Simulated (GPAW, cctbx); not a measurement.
# What do these deviations say about the bonding?

NbCd3, Pm-3m (no. 221), a = 4.2986 Å, b = 4.2986 Å, c = 4.2986 Å, α = 90.00°, β = 90.00°, γ = 90.00°.

| atom | mult. | x | y | z |
| --- | --- | --- | --- | --- |
| Cd1 | 3 | 0 | 1/2 | 1/2 |
| Nb1 | 1 | 0 | 0 | 0 |

The structure was built from the Cu3Au structure type, with a starting volume within about 10 % of a database entry's, and then relaxed; it need not be the stable form.

Absolute values of the static structure factors of the conventional cell from DFT (PBE, GPAW) against free spherical atoms, in electrons:

| hkl | d (Å) | free atoms | crystal |
| --- | --- | --- | --- |
| 010 | 4.299 | 7.22 | 7.13 |
| 011 | 3.040 | 6.94 | 7.12 |
| 111 | 2.482 | 148.60 | 148.08 |
| 020 | 2.149 | 141.53 | 141.09 |
| 021 | 1.922 | 5.95 | 5.97 |
| 121 | 1.755 | 5.66 | 5.64 |
| 022 | 1.520 | 121.74 | 121.91 |
| 122 | 1.433 | 4.92 | 4.86 |
| 030 | 1.433 | 4.92 | 5.02 |
| 031 | 1.359 | 4.71 | 4.74 |

**Question.** Which way does charge move, and which reflections show it best?

Project each element's phase sum on the total phase. At low angle |F| should rise if density moves to atoms that scatter in phase and fall if it moves to atoms that scatter against it.

| hkl | Cd in phase | Nb in phase | change (e) | (%) |
| --- | --- | --- | --- | --- |
| 010 | +1.0 | -1.0 | -0.09 | -1.2 |
| 011 | +1.0 | -1.0 | +0.18 | +2.6 |
| 111 | +3.0 | +1.0 | -0.52 | -0.4 |
| 020 | +3.0 | +1.0 | -0.45 | -0.3 |
| 021 | +1.0 | -1.0 | +0.02 | +0.4 |
| 121 | +1.0 | -1.0 | -0.02 | -0.4 |
| 022 | +3.0 | +1.0 | +0.17 | +0.1 |
| 122 | +1.0 | -1.0 | -0.07 | -1.3 |

Low-angle reflections that set elements apart and change by more than 0.05 e: 010 and 011. The real-space density gives Voronoi charges Cd -0.02, Nb +0.06 e. The signs that these charges predict hold for 011 and fail for 010, so the simple rule can't give the direction here. The reflections see the density near the nuclei and the atoms' change of size and shape; Voronoi cells count what crosses the midplanes.

Run times and hardware (NbCd3), on shared hosts:

| program | run | level | atoms | k-mesh | cutoff | hardware | wall time |
| --- | --- | --- | --- | --- | --- | --- | --- |
| GPAW | relaxation | PBE | 4 | 5×5×5 | 570 eV | 4 MPI ranks of Arm Neoverse N1 | 34 s |
| GPAW | SCF and density | PBE | 4 | 6×6×6 | 450 eV | 4 MPI ranks of Arm Neoverse N1 | 29 s |
| cctbx | structure factors | – | – | – | – | 1 thread of Arm Neoverse N1 | 0.58 s |

Each time is that of one step. Some steps read the files of earlier runs, which need not all be listed here.
